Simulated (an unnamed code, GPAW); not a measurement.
# BN in line between two Na chains: relaxation, then transmission at several levels, part 2 of 4

Wanted: T(E) of BN in line between two Na chains at a relaxed geometry in two programs, beside the unrelaxed structure.

GPAW 26.7.0 and the unnamed code; unnamed-code plane waves; relaxation of the junction with the lead ends held (the session's first sound run).

So far. Step 2 (Relaxation): The relaxation lowered the energy of the cell by 1.44 eV.

**3. Plane-wave reference (PBE)**

A plane-wave run comes first: its basis does not favour the atoms, so it serves as the reference for the orbital bases.

This step: unnamed-code plane waves; Landauer transmission by layers, zero bias (unnamed code).

The input, input.yaml:

```yaml
crystal:
  lattice:
    - [9.0, 0.0, 0.0]
    - [0.0, 9.0, 0.0]
    - [0.0, 0.0, 48.6252]
  atoms:
    - { symbol: Na, position: [0.5, 0.5, 0.0339330224] }
    - { symbol: Na, position: [0.5, 0.5, 0.1017990672] }
    - { symbol: Na, position: [0.5, 0.5, 0.1696651119] }
    - { symbol: Na, position: [0.5, 0.5, 0.2375311567] }
    - { symbol: Na, position: [0.5, 0.5, 0.3053972015] }
    - { symbol: Na, position: [0.4707192253, 0.4726768853, 0.3865501482] }
    - { symbol: Na, position: [0.7050978397, 0.6849109523, 0.4520036369] }
    - { symbol: B, position: [0.502713576, 0.502539739, 0.438600371] }
    - { symbol: "N", position: [0.5287752011, 0.5263815489, 0.4644126562] }
    - { symbol: Na, position: [0.4696091657, 0.4711189936, 0.5071784555] }
    - { symbol: Na, position: [0.4863801398, 0.4868679791, 0.6184731249] }
    - { symbol: Na, position: [0.5, 0.5, 0.6946027985] }
    - { symbol: Na, position: [0.5, 0.5, 0.7624688433] }
    - { symbol: Na, position: [0.5, 0.5, 0.8303348881] }
    - { symbol: Na, position: [0.5, 0.5, 0.8982009328] }
    - { symbol: Na, position: [0.5, 0.5, 0.9660669776] }
kpoints:
  mp_grid: { grid: [1, 1, 2] }
hamiltonian:
  xc: pbe
scf:
  occupations: { method: fermi_dirac, width: 0.1 }
output:
  transmission:
    leads: [[0, 1]]
    e_range: [-2, 2]
    de: 0.025
    kmesh: [1, 1]
    reduced_basis: true
  write_potential: true
  write_density: true
  volumetric_format: npy
  elf: true
```

Command:

```sh
$ dft run input.yaml --threads 4 --pin off --max-ram 8192MiB --backend cpu --events-out ev --progress --plain --runs-dir out
```

Numbers of over 12 decimals in the logs are rounded to 6 here.

The log of the run:

```text
[...]
Crystal: 16 atoms, lattice volume = 3938.641 Å³
Basis set: ecut = 420 eV, 76879 PW (Γ)
Bands: 83, of which v1, the nominal top of the filled ones, is band 67 counted from 1 (66 counted from 0)
Symmetry: 1 space group operations
[...]
k-points: 2
[...]
SCF iter   1: F=—  HF=-21342.989237 eV  |F-HF|=—  |Δ(HF+E_count)|=         —  Δρ=3.53e-3  dr2=4.23e1  ethr=1.77e-3  ⟨swp⟩=22.0  Hψ=1128  notcnv=0
[...]
SCF iter  12: F=-21341.535492 eV  HF=-21341.535492 eV  |F-HF|=1.04e-9  |Δ(HF+E_count)|=   4.46e-8  Δρ=4.10e-7  dr2=2.74e-8  ethr=7.46e-11  ⟨swp⟩=26.0  Hψ=835  notcnv=0
SCF 1 converged in 12 iterations: F = -21341.535492 eV  dr2 = 2.74e-8
[...]
transmission: 61 of 366 steps passed
transmission: 122 of 366 steps passed
[...]
transmission: 366 of 366 steps passed
WARN: The output density's exchange-correlation potential varies sharply where the density is thin. Do not read a vacuum level from v_tot or v_xc, or from such a field of the output density. On a cell that repeats whose density bears no net charge and no dipole along the vacuum's axis use v_es (v_loc + v_h of the components); under efield.dipole_correction with no amplitude use v_es + v_field, which holds any externa [...]
SCF converged after 12 iterations
Free energy (F): -21341.535492 eV
[...]
Internal energy: -21341.217853 eV  (E = F + TS)
E sigma→0 (E₀):  -21341.376673 eV
Entropy (-TS):   -0.317639 eV (-19.852 meV/atom)
Fermi energy:    -2.174696 eV
[...]
--- Band table (eV) ---
  k-point 0: bands = [... 63 lower, -2.8338, -2.6748, -2.4783, -2.2943, -2.0500, -1.8779, -1.6676, -1.4353, ... 12 higher]
  k-point 1: bands = [... 63 lower, -2.8360, -2.6692, -2.4908, -2.2706, -2.0853, -1.8499, -1.6504, -1.5006, ... 12 higher]
--- Transmission ---
  basis      : 717 plane waves across, 61 finite elements along
  points     : 1, standing for a mesh of 1 x 1
  filling    : by the input's occupations and mesh, since the crystals that have channels conduct as metals do. If one of these is a semiconductor, that mesh has misplaced its level
  energies   : 161 from -2.000000 to 2.000000 eV about the Fermi level, 0.025000 eV apart; the leads are filled to 0.000000 eV, and channels, transmission and decay are at 0.000000 eV
  crystal 0  : Na1, at the sites [0, 1], period 3.3000 Å, over 33.00 Å; its Hamiltonian steps by up to 18.7 meV
    offset         : up to 0.0000 Å between an atom of the period and one for which it stands
    filled         : 11.3 meV over the level at which it is neutral
    channels       : 1.000000e0 a spin
    conductance    : 9.5655e13 S/m² at 300 K; may be off by some 0.0 % by where its bands' edges are placed, 0.0 % from the distance to neutral
  junction   : crystal 0 to crystal 0, 0.00 to 45.33 Å
    transmission   : 4.739323e-2 a spin
    error estimate : 5.046016e-6 a spin from the reduction of the transverse basis, at the most 1.238262e-4 at 1.875000 eV
    conductance    : 4.5392e12 S/m² at 300 K (4.5392e12 on every other energy)
    error estimate : 0.0 % from the energy spacing and 0.0 % from band edges of the leads and from resonances (wavevectors taken as independent; lower de), 0.0 % from the reduction of the transverse basis, 11.7 % from the steps of its leads' Hamiltonians or their offsets (lay more layers), 3.6 % from the distance to neutral
    resistance     : 2.0985e-1 Ω µm² beyond half of each lead's own
```

Elapsed: 94 s, on 4 threads of Arm Neoverse V1, shared host; peak memory 3.7 GiB.

This step gave:

```
free energy                                             : -21341.5355 eV
lead level                                              : 0 eV from the Fermi level
transmission at the Fermi level (one spin)              : 0.04739
open channels of the lead at the Fermi level (one spin) : 1
step of the potential along the lead                    : 18.7 meV
offset of the lead                                      : 0 Å
filling of the lead less its bulk value, in size        : 11.3 meV
conductance                                             : 0.04745 G₀
```

One spin. The transmission, zone mean by energy, zero at the Fermi level:

energy (eV), transmission, zone mean and a bar:
```
   -2.000      0.000 
   -1.900      0.000 
   -1.800      0.000 
   -1.700      0.000 
   -1.600      0.000 
   -1.500      0.000 
   -1.400      0.000 
   -1.300      0.000 
   -1.200      0.000 
   -1.100      0.000 
   -1.000      0.000 
   -0.900      0.000 
   -0.800      0.000 
   -0.700      0.000 
   -0.600      0.001 
   -0.500      0.002 
   -0.400      0.005 
   -0.300      0.011 #
   -0.200      0.020 ##
   -0.100      0.033 ###
    0.000      0.047 ####
    0.100      0.063 ######
    0.200      0.074 #######
    0.300      0.056 #####
    0.400      0.010 #
    0.500      0.009 #
    0.600      0.117 ###########
    0.700      0.296 ###########################
    0.725      0.298 ###########################
    0.800      0.228 #####################
    0.900      0.139 #############
    1.000      0.093 ########
    1.100      0.068 ######
    1.200      0.055 #####
    1.300      0.047 ####
    1.400      0.042 ####
    1.500      0.040 ####
    1.600      0.041 ####
    1.700      0.053 #####
    1.725      0.070 ######
    1.800      0.157 ##############
    1.900      0.215 ####################
    2.000      0.328 ##############################
```

One spin. Open channels, zone mean against energy, zero at the Fermi level:

```
energy (eV)  open channels, zone mean
     -0.900                         0
     -0.800                         1
     -0.700                         1
     -0.600                         1
     -0.500                         1
     -0.400                         1
     -0.300                         1
     -0.200                         1
     -0.100                         1
      0.000                         1
      0.100                         1
      0.200                         1
      0.300                         1
      0.400                         1
      0.500                         1
      0.600                         1
      0.700                         1
      0.800                         1
      0.900                         1
      1.000                         1
      1.100                         1
      1.200                         1
      1.300                         1
      1.400                         1
      1.500                         1
      1.600                         1
      1.700                         1
      1.800                         3
      1.900                         3
      2.000                         3
```

Crystal 0, spin -, k parallel (0, 0); distinct values, listed up to 1.5 1/Å. Table of Im kz of the slowest decaying states by energy, zero at the Fermi level:

```
energy (eV)  decay 1 (Å⁻¹)  decay 2 (Å⁻¹)  decay 3 (Å⁻¹)  decay 4 (Å⁻¹)
     -2.000          0.529           1.02           1.08           1.16
     -1.800          0.480          0.989           1.06           1.14
     -1.600          0.424          0.961           1.03           1.11
     -1.400          0.360          0.932           1.01           1.09
     -1.200          0.281          0.902          0.984           1.07
     -1.000          0.169          0.871          0.958           1.04
     -0.800          0.839          0.931           1.02           1.16
     -0.600          0.806          0.903          0.990           1.14
     -0.400          0.772          0.875          0.963           1.11
     -0.200          0.735          0.845          0.935           1.09
      0.000          0.697          0.814          0.907           1.07
      0.200          0.657          0.657          0.782          0.877
      0.400          0.614          0.749          0.847           1.02
      0.600          0.568          0.714          0.815          0.990
      0.800          0.518          0.677          0.783          0.963
      1.000          0.462          0.638          0.748          0.935
      1.200          0.399          0.596          0.712          0.907
      1.400          0.324          0.551          0.674          0.877
      1.600          0.224          0.502          0.634          0.847
      1.800          0.447          0.591          0.815          0.890
      2.000          0.384          0.545          0.782          0.860
```

Crystal 0, spin -, k parallel (0, 0). Table of Re kz of states that move upwards by energy, zero at the Fermi level:

```
energy (eV)  channel 1 (Å⁻¹)  channel 2 (Å⁻¹)  channel 3 (Å⁻¹)
     -1.000                -                -                -
     -0.800            0.151                -                -
     -0.600            0.272                -                -
     -0.400            0.354                -                -
     -0.200            0.421                -                -
      0.000            0.479                -                -
      0.200            0.531                -                -
      0.400            0.579                -                -
      0.600            0.623                -                -
      0.800            0.665                -                -
      1.000            0.705                -                -
      1.200            0.743                -                -
      1.400            0.780                -                -
      1.600            0.816                -                -
      1.800           0.0649           0.0649            0.853
      2.000            0.242            0.242            0.893
```

Table of electrostatic potential energy of an electron (with the applied field's), less the Fermi level, planar mean by z:

```
z (Å)  electrostatic potential energy of an electron (with the applied field's), less the Fermi level, planar mean (eV)
    0                                                                                                              2.91
    1                                                                                                              2.47
    2                                                                                                              1.98
    3                                                                                                              2.87
    4                                                                                                              2.71
    5                                                                                                              1.57
    6                                                                                                              2.76
    7                                                                                                              2.85
    8                                                                                                              1.82
    9                                                                                                              2.58
   10                                                                                                              2.89
   11                                                                                                              2.29
   12                                                                                                              2.12
   13                                                                                                              2.87
   14                                                                                                              2.63
   15                                                                                                              1.61
   16                                                                                                              2.67
   17                                                                                                              2.64
   18                                                                                                              2.01
   19                                                                                                              1.06
   20                                                                                                              2.25
   21                                                                                                              1.43
   22                                                                                                             0.728
   23                                                                                                              1.71
   24                                                                                                              1.69
   25                                                                                                              1.04
   26                                                                                                              2.13
   27                                                                                                              2.59
   28                                                                                                              2.75
   29                                                                                                              2.55
   30                                                                                                              1.46
   31                                                                                                              2.66
   32                                                                                                              2.98
   33                                                                                                              2.58
   34                                                                                                              1.74
   35                                                                                                              2.82
   36                                                                                                              2.78
   37                                                                                                              1.61
   38                                                                                                              2.70
   39                                                                                                              2.88
   40                                                                                                              2.02
   41                                                                                                              2.43
   42                                                                                                              2.91
   43                                                                                                              2.50
   44                                                                                                              1.94
   45                                                                                                              2.87
   46                                                                                                              2.72
   47                                                                                                              1.57
   48                                                                                                              2.75
```

The valence density, planar mean oscillates, so the rows of the table below give means over windows of 3.38 Å about each position, cut where the curve ends. Its maxima inside the range that stand out by 2 % of the span (Å: e/Å³): 1.6: 0.141, 5.0: 0.140, 8.2: 0.142, 11.6: 0.138, 14.9: 0.142, 18.8: 0.140, 22.0: 0.183, 24.7: 0.138, 30.1: 0.140, 33.8: 0.142, 37.0: 0.138, 40.4: 0.142, 43.6: 0.14, 47.0: 0.141. Its minima: 3.4: 0.00435, 6.5: 0.00431, 10.1: 0.00435, 13.0: 0.00436, 17.6: 0.00294, 19.7: 0.00641, 23.8: 0.00829, 26.9: 0.00160, 32.3: 0.00375, 35.3: 0.00436, 38.8: 0.00433, 41.9: 0.00434, 45.4: 0.00434.

The valence density, planar mean by z; means over each step:

```
z (Å)  valence density, planar mean (e/Å³)
 1.69                               0.0330
 5.07                               0.0329
 8.45                               0.0330
11.83                               0.0329
15.21                               0.0330
18.59                               0.0326
21.97                               0.0629
25.35                               0.0314
28.73                               0.0282
32.11                               0.0225
35.49                               0.0360
38.87                               0.0357
42.25                               0.0353
45.63                               0.0348
```

Valence density in the ca plane at fractional y = 0.487, with atoms of Na and B within 0.2 Å of it. It is the smooth field of the valence electrons, not physical close to the nuclei.

Ten steps, logarithmic in the rise over the least value, from '0' (0 e/Å³) to '9' (15 e/Å³), each cell a mean:
```
00000000000000000000000000000000000000000000
00000000000000000000000000000000000000000000
00000000000000000000000000000000000000000000
00000000000000000000000000000000000000000000
00000000000000000000000000000000000000000000
00000000000000000000000000000000000000000000
00000000000000000000000000000000000000000000
00000000000000000000000000000000000000000000
00000000000000000011112221000000000000000000
12210000000000000122234442100000000000000001
37751000000134211233345653213420000000000025
59972000001488611233356653237862000000000159
48962000001699721233344442159983000000000159
24531000001488511122222221137862000000000036
00100000000133100111111100012320000000000001
00000000000000000000000000000000000000000000
00000000000000000000000000000000000000000000
00000000000000000000000000000000000000000000
00000000000000000000000000000000000000000000
00000000000000000000000000000000000000000000
00000000000000000000000000000000000000000000
00000000000000000000000000000000000000000000
00000000000000000000000000000000000000000000
00000000000000000000000000000000000000000000
```
Columns run along c (16.0 Å, from fractional 0.29 to 0.62 of the cell), rows up along a (9.0 Å). Atoms in or near the plane, at fractional coordinates: Na at (0.31, 0.50), Na at (0.39, 0.47), B at (0.44, 0.50), Na at (0.51, 0.47), Na at (0.62, 0.49).

ELF in the ca plane at fractional y = 0.487, with atoms of Na and B within 0.2 Å of it. It is the smooth field of the valence electrons, not physical close to the nuclei.

Ten even steps from '0' (0.00) to '9' (0.99), each cell a mean:
```
00011234566777541000000000000000000012445555
11112345667777631000000000000000000012344555
12233456778888641000000000000000000001345555
33445677889998742000000000000000000001356666
55667888999999852000001111111100000001356777
67788999999999873100012332111111100001467888
67899988789999974100135543323333210001478999
36899853236999984100257765444555310001478999
01698400001599972000158876556777520000269999
10386102210279940000028986577788610000048999
41163035551069820144207984388688503430027999
52152054353059710455515993078678325553016999
51153045452059601543514995168787134354006999
30274014530179600455514997567665035552016999
00487200000499820134105998655543003430027999
13799621014899940000006987543332000000048999
57899976678999972000015776432111000000379999
67889999999999985100013554311000000013799999
56678889999999985210001222100000000146899999
34456778899999875200000000000000000247889888
22334567788998864100000000000000001257888887
11122345678888753100000000000000000246777776
00111234567787652100000000000000000135667665
00011234566777642000000000000000000123566555
```
Columns run along c (16.0 Å, from fractional 0.25 to 0.58 of the cell), rows up along a (9.0 Å). Atoms in or near the plane, at fractional coordinates: Na at (0.31, 0.50), Na at (0.39, 0.47), B at (0.44, 0.50), Na at (0.51, 0.47).

[end of part 2 of 4]

[Logs are printed without paths, hosts, clocks, repeated set-up lines and the standing remarks that a program may print on its own settings, such as how far it seeks lower states.]

[Hosts, paths, dates, database ids (printed as entryN), source tags and the programs' standing remarks are cut or masked in the printed files.]
